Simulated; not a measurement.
# Dielectric response of MgF2 (110) films, part 2 of 3

Aim: the electronic and static ε of rutile MgF2 (110) from films of several thicknesses in a field.

Plane-wave DFT, PBE, built-in PAW (the session's first sound run).

So far, equivalent conductor thickness p/(ε₀AE) (Å): step 6 (response with the atoms held, 12 atoms, units 2) 3.65; step 9 (ions relaxed) 5.82; step 14 (18 atoms, units 3) 5.29.

**15. Relaxing the film, 24 atoms, units 4**

This step: plane-wave DFT, PBE, built-in PAW.

System of this step: MgF2 (110), 4 units. The cell holds 24 atoms: 16 F and 8 Mg. Its edges and angles: a = 3.052 Å, b = 6.541 Å, c = 30.388 Å, α = 90.0°, β = 90.0°, γ = 90.0°. It derives from MgF2 (rutile MgF2). Vacuum lies along c.

input.yaml

```yaml
crystal:
  lattice:
    - [3.052, 0.0, 0.0]
    - [0.0, 6.54073773, 0.0]
    - [0.0, 0.0, 30.388157253]
  atoms:
    - { symbol: F, position: [0.0, 0.5, 0.296168008] }
    - { symbol: Mg, position: [0.0, 0.0, 0.3385702281] }
    - { symbol: Mg, position: [0.5, 0.5, 0.3385702281] }
    - { symbol: F, position: [0.5, 0.803, 0.3385702281] }
    - { symbol: F, position: [0.5, 0.197, 0.3385702281] }
    - { symbol: F, position: [0.0, 0.5, 0.3809724482] }
    - { symbol: F, position: [0.0, 0.0, 0.4037878559] }
    - { symbol: Mg, position: [0.0, 0.5, 0.446190076] }
    - { symbol: Mg, position: [0.5, 0.0, 0.446190076] }
    - { symbol: F, position: [0.5, 0.303, 0.446190076] }
    - { symbol: F, position: [0.5, 0.697, 0.446190076] }
    - { symbol: F, position: [0.0, 0.0, 0.4885922961] }
    - { symbol: F, position: [0.0, 0.5, 0.5114077039] }
    - { symbol: Mg, position: [0.0, 0.0, 0.553809924] }
    - { symbol: Mg, position: [0.5, 0.5, 0.553809924] }
    - { symbol: F, position: [0.5, 0.803, 0.553809924] }
    - { symbol: F, position: [0.5, 0.197, 0.553809924] }
    - { symbol: F, position: [0.0, 0.5, 0.5962121441] }
    - { symbol: F, position: [0.0, 0.0, 0.6190275518] }
    - { symbol: Mg, position: [0.0, 0.5, 0.6614297719] }
    - { symbol: Mg, position: [0.5, 0.0, 0.6614297719] }
    - { symbol: F, position: [0.5, 0.303, 0.6614297719] }
    - { symbol: F, position: [0.5, 0.697, 0.6614297719] }
    - { symbol: F, position: [0.0, 0.0, 0.703831992] }
kpoints:
  mp_grid: { grid: [8, 4, 1] }
hamiltonian:
  xc: pbe
scf:
  occupations: { method: fixed }
  convergence: { dr2_threshold: 1.0e-09 }
efield:
  axis: 3
  dipole_correction: true
  ramp_position: 0.97
  ramp_width: 0.06
relax:
  f_tol: 0.003
  max_steps: 100
output:
  write_potential: true
  write_density: true
  volumetric_format: npy
```

Run with:

```sh
> dft run input.yaml --threads 4 --pin off --max-ram 16384MiB --backend cpu --events-out ev --progress --plain --runs-dir out
```

The job ended after 3.3 min (4 threads of Arm Neoverse V1, shared host; peak memory 1.9 GiB).

Step by step:

| step | energy less that of the first step (eV) | largest force component (eV/Å) |
| --- | --- | --- |
| 1 | 0.0000 | 1.4017 |
| 2 | -0.3104 | 1.2392 |
| 3 | -0.5874 | 0.2233 |
| 4 | -0.6063 | 0.0800 |
| 5 | -0.6054 | 0.1096 |
| 6 | -0.6086 | 0.0173 |
| 7 | -0.6087 | 0.0060 |
| 8 | -0.6087 | 0.0007 |

Relaxation step 5 was tried and not accepted.

Forces are held to the 4 operations that the run works with; a distortion that breaks them can't arise in this run.

The atoms that moved most (Å):

| atom | dx | dy | dz | length |
| --- | --- | --- | --- | --- |
| Mg3 | 0.000 | 0.000 | -0.335 | 0.335 |
| Mg21 | 0.000 | 0.000 | 0.335 | 0.335 |
| F23 | 0.000 | -0.057 | 0.207 | 0.215 |
| F22 | 0.000 | 0.057 | 0.207 | 0.215 |
| F4 | 0.000 | 0.057 | -0.207 | 0.215 |
| F5 | 0.000 | -0.057 | -0.207 | 0.215 |
| F1 | 0.000 | 0.000 | -0.189 | 0.189 |
| F24 | 0.000 | 0.000 | 0.189 | 0.189 |

The relaxation took 8 steps and lowered the energy by 0.61 eV; the largest force on the free atoms ends at 7.2e-4 eV/Å.

The gap is 5.96 eV, with the valence edge 8.97 eV and the conduction edge 3.01 eV under the upper vacuum level.

**16. Single point on the relaxed film, 24 atoms, units 4**

input.yaml

```yaml
crystal:
  lattice:
    - [3.052, 0.0, 0.0]
    - [0.0, 6.54073773, 0.0]
    - [0.0, 0.0, 30.388157253]
  atoms:
    - { symbol: F, position: [0.0, 0.5, 0.2899389905] }
    - { symbol: Mg, position: [0.0, 0.0, 0.3403531116] }
    - { symbol: Mg, position: [0.5, 0.5, 0.3275359768] }
    - { symbol: F, position: [0.5, 0.8117612014, 0.3317650494] }
    - { symbol: F, position: [0.5, 0.1882387986, 0.3317650494] }
    - { symbol: F, position: [0.0, 0.5, 0.3757821437] }
    - { symbol: F, position: [0.0, 0.0, 0.4043520886] }
    - { symbol: Mg, position: [0.0, 0.5, 0.4412131926] }
    - { symbol: Mg, position: [0.5, 0.0, 0.4486904309] }
    - { symbol: F, position: [0.5, 0.3019562212, 0.4442071177] }
    - { symbol: F, position: [0.5, 0.6980437788, 0.4442071177] }
    - { symbol: F, position: [0.0, 0.0, 0.4909557139] }
    - { symbol: F, position: [0.0, 0.5, 0.5090442864] }
    - { symbol: Mg, position: [0.0, 0.0, 0.5587868068] }
    - { symbol: Mg, position: [0.5, 0.5, 0.5513095687] }
    - { symbol: F, position: [0.5, 0.8019562214, 0.555792883] }
    - { symbol: F, position: [0.5, 0.1980437786, 0.555792883] }
    - { symbol: F, position: [0.0, 0.5, 0.5956479116] }
    - { symbol: F, position: [0.0, 0.0, 0.6242178567] }
    - { symbol: Mg, position: [0.0, 0.5, 0.6596468876] }
    - { symbol: Mg, position: [0.5, 0.0, 0.6724640226] }
    - { symbol: F, position: [0.5, 0.311761202, 0.6682349506] }
    - { symbol: F, position: [0.5, 0.688238798, 0.6682349506] }
    - { symbol: F, position: [0.0, 0.0, 0.7100610095] }
kpoints:
  mp_grid: { grid: [8, 4, 1] }
hamiltonian:
  xc: pbe
scf:
  occupations: { method: fixed }
  convergence: { dr2_threshold: 1.0e-09 }
efield:
  axis: 3
  dipole_correction: true
  ramp_position: 0.97
  ramp_width: 0.06
output:
  eigenvalues: true
  write_potential: true
  write_density: true
  volumetric_format: npy
```

Elapsed: 46 s, on 4 threads; peak memory 2.2 GiB; 3 min of CPU time.

The gap is 5.96 eV, with the valence edge 8.97 eV and the conduction edge 3.01 eV under the upper vacuum level.

**17. Atoms held, 24 atoms, units 4, field 0.05 V/Å**

input.yaml: that of step 16 with these lines changed.

```diff
@@ -36,3 +36,3 @@
   occupations: { method: fixed }
-  convergence: { dr2_threshold: 1.0e-09 }
+  convergence: { dr2_threshold: 1.0e-10 }
 efield:
@@ -42,4 +42,4 @@
   ramp_width: 0.06
+  amplitude: 0.05
 output:
-  eigenvalues: true
   write_potential: true
```

The job ended after 50 s (4 threads; peak memory 2.2 GiB).

The dipole is 0.0385 e·Å, and the gap on the mesh 5.762 eV.

**18. Single point, 24 atoms, units 4, field -0.05 V/Å**

input.yaml: that of step 17 with these lines changed.

```diff
@@ -42,3 +42,3 @@
   ramp_width: 0.06
-  amplitude: 0.05
+  amplitude: -0.05
 output:
```

The job ended after 50 s (4 threads; peak memory 2.2 GiB; 3.3 min of CPU time).

The dipole is -0.0385 e·Å, and the gap on the mesh 5.762 eV.

**19. Response with the atoms held, 24 atoms, units 4**

This step: plane-wave DFT, PBE, built-in PAW; response to a field along the normal, atoms held.

Local field over the applied field, running mean. From the potentials at -0.05 and 0.05 V/Å; running mean over 3.27 Å, taken twice. The local field over applied field by z:

z (Å), local field over applied field and a bar from the least value:
```
      4.0      0.972 ############################
      4.5      0.999 ##############################
      5.0      0.995 ##############################
      5.5      0.986 #############################
      6.0      0.969 ############################
      6.5      0.941 ###########################
      7.0      0.900 ########################
      7.5      0.846 #####################
      8.0      0.784 #################
      8.5      0.717 #############
      9.0      0.653 #########
      9.5      0.598 ######
     10.0      0.555 ###
     10.5      0.526 ##
     11.0      0.509 #
     11.5      0.500 
     12.0      0.497 
     12.5      0.497 
     13.0      0.498 
     13.5      0.498 
     14.0      0.498 
     14.5      0.498 
     15.0      0.497 
     15.5      0.497 
     16.0      0.498 
     16.5      0.498 
     17.0      0.498 
     17.5      0.497 
     18.0      0.497 
     18.5      0.498 
     19.0      0.501 
     19.5      0.512 #
     20.0      0.531 ##
     20.5      0.563 ####
     21.0      0.609 #######
     21.5      0.667 ##########
     22.0      0.732 ##############
     22.5      0.798 ##################
     23.0      0.859 ######################
     23.5      0.910 #########################
     24.0      0.948 ###########################
     24.5      0.974 #############################
     25.0      0.989 #############################
     25.5      0.996 ##############################
     26.0      0.999 ##############################
```

The induced dipole is that of a conductor 6.98 Å thick.

**20. Field on, atoms free, 24 atoms, units 4, field 0.05 V/Å**

This step: plane-wave DFT, PBE, built-in PAW.

The same pair of relaxations in the field for this thickness.

input.yaml: that of step 18 with these lines changed.

```diff
@@ -42,3 +42,6 @@
   ramp_width: 0.06
-  amplitude: -0.05
+  amplitude: 0.05
+relax:
+  f_tol: 0.0006
+  max_steps: 70
 output:
```

The job ended after 2.1 min (4 threads; peak memory 1.9 GiB).

Hardly anything moved in the relaxation; the energy changed by under 0.2 meV an atom.

The relaxation took 5 steps and lowered the energy by 6.2e-4 eV; the largest force on the free atoms ends at 2.6e-4 eV/Å.

The dipole is 0.0632 e·Å, and the gap on the mesh 5.904 eV.

**21. Relaxing in the field, 24 atoms, units 4, field -0.05 V/Å**

input.yaml: that of step 20 with these lines changed.

```diff
@@ -42,3 +42,3 @@
   ramp_width: 0.06
-  amplitude: 0.05
+  amplitude: -0.05
 relax:
```

It took 2.1 min on 4 threads; peak memory 1.9 GiB.

Hardly anything moved in the relaxation; the energy changed by under 0.2 meV an atom.

The relaxation took 5 steps and lowered the energy by 6.2e-4 eV; the largest force on the free atoms ends at 2.6e-4 eV/Å.

The dipole is -0.0632 e·Å, and the gap on the mesh 5.904 eV.

**22. Response with the atoms relaxed, 24 atoms, units 4**

This step: plane-wave DFT, PBE, built-in PAW; response to a field along the normal, atoms relaxed.

Numbers from this step:

* equivalent conductor thickness p/(ε₀AE): 11.46 Å
* inner field over outer field: 0.1666
* local ε in the middle: 6.001

Local field over the applied field, running mean. From the potentials at -0.05 and 0.05 V/Å; running mean over 3.27 Å, taken twice. Local field over applied field against z:

z (Å), local field over applied field and a bar from the least value:
```
      4.0      0.977 #############################
      4.5      0.998 ##############################
      5.0      0.993 ##############################
      5.5      0.980 #############################
      6.0      0.966 #############################
      6.5      0.934 ############################
      7.0      0.879 ##########################
      7.5      0.785 ######################
      8.0      0.662 ##################
      8.5      0.551 ##############
      9.0      0.441 ##########
      9.5      0.327 ######
     10.0      0.240 ###
     10.5      0.184 #
     11.0      0.176 #
     11.5      0.174 #
     12.0      0.159 
     12.5      0.160 
     13.0      0.170 
     13.5      0.169 
     14.0      0.167 
     14.5      0.165 
     15.0      0.168 
     15.5      0.167 
     16.0      0.165 
     16.5      0.168 
     17.0      0.170 
     17.5      0.168 
     18.0      0.158 
     18.5      0.162 
     19.0      0.176 #
     19.5      0.174 #
     20.0      0.193 #
     20.5      0.258 ####
     21.0      0.350 #######
     21.5      0.467 ###########
     22.0      0.575 ###############
     22.5      0.689 ###################
     23.0      0.809 #######################
     23.5      0.894 ##########################
     24.0      0.943 ############################
     24.5      0.969 #############################
     25.0      0.983 #############################
     25.5      0.995 ##############################
     26.0      0.999 ##############################
```

The induced dipole is that of a conductor 11.46 Å thick.

**23. Relaxing the film, 30 atoms, units 5**

This step: plane-wave DFT, PBE, built-in PAW.

System of this step: MgF2 (110), 5 units. The cell holds 30 atoms: 20 F and 10 Mg. Its edges and angles: a = 3.052 Å, b = 6.541 Å, c = 33.659 Å, α = 90.0°, β = 90.0°, γ = 90.0°. It derives from MgF2 (rutile MgF2). Vacuum lies along c.

input.yaml

```yaml
crystal:
  lattice:
    - [3.052, 0.0, 0.0]
    - [0.0, 6.54073773, 0.0]
    - [0.0, 0.0, 33.658526116]
  atoms:
    - { symbol: F, position: [0.0, 0.5, 0.2673913875] }
    - { symbol: Mg, position: [0.0, 0.0, 0.3056736738] }
    - { symbol: Mg, position: [0.5, 0.5, 0.3056736738] }
    - { symbol: F, position: [0.5, 0.803, 0.3056736738] }
    - { symbol: F, position: [0.5, 0.197, 0.3056736738] }
    - { symbol: F, position: [0.0, 0.5, 0.34395596] }
    - { symbol: F, position: [0.0, 0.0, 0.3645545506] }
    - { symbol: Mg, position: [0.0, 0.5, 0.4028368369] }
[... 18 atom lines left out ...]
    - { symbol: Mg, position: [0.5, 0.5, 0.6943263262] }
    - { symbol: F, position: [0.5, 0.803, 0.6943263262] }
    - { symbol: F, position: [0.5, 0.197, 0.6943263262] }
    - { symbol: F, position: [0.0, 0.5, 0.7326086125] }
kpoints:
  mp_grid: { grid: [8, 4, 1] }
hamiltonian:
  xc: pbe
scf:
  occupations: { method: fixed }
  convergence: { dr2_threshold: 1.0e-09 }
efield:
  axis: 3
  dipole_correction: true
  ramp_position: 0.97
  ramp_width: 0.06
relax:
  f_tol: 0.003
  max_steps: 100
output:
  write_potential: true
  write_density: true
  volumetric_format: npy
```

Wall time 4.8 min (4 threads); peak memory 2.5 GiB.

The steps of the relaxation:

| step | energy less that of the first step (eV) | largest force component (eV/Å) |
| --- | --- | --- |
| 1 | 0.0000 | 1.4015 |
| 2 | -0.3065 | 1.2128 |
| 3 | -0.5710 | 0.2585 |
| 4 | -0.5897 | 0.0504 |
| 5 | -0.5908 | 0.0184 |
| 6 | -0.5908 | 0.0111 |
| 7 | -0.5909 | 0.0010 |

Forces are held to the 4 operations that the run works with; a distortion that breaks them can't arise in this run.

The atoms that moved most (Å):

| atom | dx | dy | dz | length |
| --- | --- | --- | --- | --- |
| Mg3 | 0.000 | 0.000 | -0.337 | 0.337 |
| Mg27 | 0.000 | 0.000 | 0.337 | 0.337 |
| F29 | 0.000 | -0.058 | 0.257 | 0.264 |
| F28 | 0.000 | 0.058 | 0.257 | 0.264 |
| F5 | 0.000 | -0.058 | -0.257 | 0.264 |
| F4 | 0.000 | 0.058 | -0.257 | 0.264 |
| F30 | 0.000 | 0.000 | 0.194 | 0.194 |
| F1 | 0.000 | 0.000 | -0.194 | 0.194 |

Running mean over 3.27 Å of the planar mean; the ramp of the sawtooth is left out. The electron's electrostatic potential energy less the highest filled level by z:

| z (Å) | electron's electrostatic potential energy less the highest filled level (eV) |
| --- | --- |
| 4 | 8.89 |
| 5 | 8.89 |
| 6 | 8.88 |
| 7 | 8.45 |
| 8 | 6.40 |
| 9 | 1.35 |
| 10 | -0.462 |
| 11 | -0.694 |
| 12 | -0.403 |
| 13 | -0.861 |
| 14 | -0.954 |
| 15 | -0.568 |
| 16 | -0.870 |
| 17 | -0.877 |
| 18 | -0.758 |
| 19 | -0.758 |
| 20 | -0.942 |
| 21 | -0.868 |
| 22 | -0.253 |
| 23 | -0.694 |
| 24 | -0.0117 |
| 25 | 2.83 |
| 26 | 7.36 |
| 27 | 8.76 |
| 28 | 8.89 |
| 29 | 8.89 |
| 30 | 8.89 |

The relaxation took 7 steps and lowered the energy by 0.59 eV; the largest force on the free atoms ends at 0.0010 eV/Å.

The gap is 5.95 eV, with the valence edge 8.89 eV and the conduction edge 2.95 eV under the upper vacuum level.

**24. Side by side**

Times are for 4 threads of Arm Neoverse V1, shared host. The series side by side:

| no. | units | gap by band count (eV) | ionisation energy, upper face (eV) | electron affinity, upper face (eV) | time | memory (GiB) |
| --- | --- | --- | --- | --- | --- | --- |
| 1 | 2 | 6.068 | 9.185 | 3.117 | 53 s | 0.99 |
| 2 | 3 | 5.860 | 8.801 | 2.941 | 91 s | 1.4 |
| 3 | 4 | 5.960 | 8.974 | 3.014 | 3.3 min | 1.9 |
| 4 | 5 | 5.945 | 8.891 | 2.946 | 4.8 min | 2.5 |

The valence density, planar mean (2) oscillates, so the rows of the table below give means over windows of 1.34 Å about each position, cut where the curve ends. Its maxima inside the range that stand out by 2 % of the span (Å: e/Å³): 8.8: 0.463, 10.1: 1.60, 11.5: 0.486, 12.4: 0.486, 13.7: 1.60, 15.1: 0.463. Its minima: 9.2: 0.259, 11.0: 0.369, 11.9: 0.289, 12.8: 0.369, 14.6: 0.259.

The runs together. The valence density, planar mean by z; means over each step:

| z (Å) | 2 (e/Å³) | 3 (e/Å³) | 4 (e/Å³) | 5 (e/Å³) |
| --- | --- | --- | --- | --- |
| 6.03 | 5.8e-5 | 4.5e-5 | 6.1e-5 | 6.2e-5 |
| 7.37 | 0.00867 | 0.00586 | 0.00870 | 0.00896 |
| 8.71 | 0.287 | 0.281 | 0.293 | 0.300 |
| 10.05 | 1.10 | 1.16 | 1.16 | 1.16 |
| 11.39 | 0.427 | 0.406 | 0.406 | 0.411 |
| 12.73 | 0.584 | 0.598 | 0.670 | 0.690 |
| 14.07 | 0.940 | 0.959 | 0.865 | 0.855 |
| 15.41 | 0.236 | 0.457 | 0.489 | 0.463 |
| 16.75 | 0.00297 | 1.11 | 1.15 | 1.16 |
| 18.09 | 2.2e-5 | 0.384 | 0.419 | 0.441 |
| 19.43 | 0 | 0.0216 | 0.607 | 0.679 |
| 20.77 | 0 | 1.4e-4 | 0.931 | 0.868 |
| 22.11 | 0 | 0 | 0.189 | 0.432 |
| 23.45 | 0 | 0 | 0.00232 | 1.12 |

**25. The relaxed film, single point, 30 atoms, units 5**

input.yaml

```yaml
crystal:
  lattice:
    - [3.052, 0.0, 0.0]
    - [0.0, 6.54073773, 0.0]
    - [0.0, 0.0, 33.658526116]
  atoms:
    - { symbol: F, position: [0.0, 0.5, 0.2616196334] }
    - { symbol: Mg, position: [0.0, 0.0, 0.3051294758] }
    - { symbol: Mg, position: [0.5, 0.5, 0.2956604481] }
    - { symbol: F, position: [0.5, 0.8118294744, 0.2980305946] }
    - { symbol: F, position: [0.5, 0.1881705256, 0.2980305946] }
    - { symbol: F, position: [0.0, 0.5, 0.3392195766] }
    - { symbol: F, position: [0.0, 0.0, 0.3628711002] }
    - { symbol: Mg, position: [0.0, 0.5, 0.398928113] }
[... 18 atom lines left out ...]
    - { symbol: Mg, position: [0.5, 0.5, 0.7043395517] }
    - { symbol: F, position: [0.5, 0.8118294753, 0.7019694061] }
    - { symbol: F, position: [0.5, 0.1881705247, 0.7019694061] }
    - { symbol: F, position: [0.0, 0.5, 0.7383803669] }
kpoints:
  mp_grid: { grid: [8, 4, 1] }
hamiltonian:
  xc: pbe
scf:
  occupations: { method: fixed }
  convergence: { dr2_threshold: 1.0e-09 }
efield:
  axis: 3
  dipole_correction: true
  ramp_position: 0.97
  ramp_width: 0.06
output:
  eigenvalues: true
  dos: { projected: true, e_range: [-7, 7] }
  write_potential: true
  write_density: true
  volumetric_format: npy
checkpoint:
  write: end5.run
  compress: false
  write_wavefunctions: false
```

Run time: 74 s. Hardware: 4 threads; peak memory 2.9 GiB; 4.9 min of CPU time.

Running mean over 3.27 Å of the planar mean; the ramp of the sawtooth is left out. Table of electron's electrostatic potential energy less the highest filled level by z:

| z (Å) | electron's electrostatic potential energy less the highest filled level (eV) |
| --- | --- |
| 4 | 8.89 |
| 5 | 8.89 |
| 6 | 8.88 |
| 7 | 8.45 |
| 8 | 6.40 |
| 9 | 1.35 |
| 10 | -0.462 |
| 11 | -0.694 |
| 12 | -0.403 |
| 13 | -0.861 |
| 14 | -0.954 |
| 15 | -0.568 |
| 16 | -0.870 |
| 17 | -0.877 |
| 18 | -0.758 |
| 19 | -0.758 |
| 20 | -0.942 |
| 21 | -0.868 |
| 22 | -0.253 |
| 23 | -0.694 |
| 24 | -0.0116 |
| 25 | 2.83 |
| 26 | 7.36 |
| 27 | 8.76 |
| 28 | 8.89 |
| 29 | 8.89 |
| 30 | 8.89 |

The gap is 5.95 eV, with the valence edge 8.89 eV and the conduction edge 2.95 eV under the upper vacuum level.

**26. Single point, 30 atoms, units 5, field 0.05 V/Å**

input.yaml: that of step 25 with these lines changed.

```diff
@@ -42,3 +42,3 @@
   occupations: { method: fixed }
-  convergence: { dr2_threshold: 1.0e-09 }
+  convergence: { dr2_threshold: 1.0e-10 }
 efield:
@@ -48,5 +48,4 @@
   ramp_width: 0.06
+  amplitude: 0.05
 output:
-  eigenvalues: true
-  dos: { projected: true, e_range: [-7, 7] }
   write_potential: true
@@ -54,5 +53 @@
   volumetric_format: npy
-checkpoint:
-  write: end5.run
-  compress: false
-  write_wavefunctions: false
```

Wall time 79 s (4 threads); peak memory 2.8 GiB.

The dipole is 0.0477 e·Å, and the gap on the mesh 5.661 eV.

**27. Single point, 30 atoms, units 5, field -0.05 V/Å**

input.yaml: that of step 26 with these lines changed.

```diff
@@ -48,3 +48,3 @@
   ramp_width: 0.06
-  amplitude: 0.05
+  amplitude: -0.05
 output:
```

It took 78 s on 4 threads; peak memory 2.8 GiB; 5.2 min of CPU time.

The dipole is -0.0477 e·Å, and the gap on the mesh 5.661 eV.

[end of part 2 of 3]

[Logs are printed without paths, hosts, clocks, repeated set-up lines and the standing remarks that a program may print on its own settings, such as how far it seeks lower states.]

[Hosts, paths, dates, database ids (printed as entryN), source tags and the programs' standing remarks are cut or masked in the printed files.]

[Maps of the electrostatic potential energy from the program leave out the sawtooth potential of an applied field or a dipole correction, so their vacuum need not be flat; planar profiles and work functions include it.]
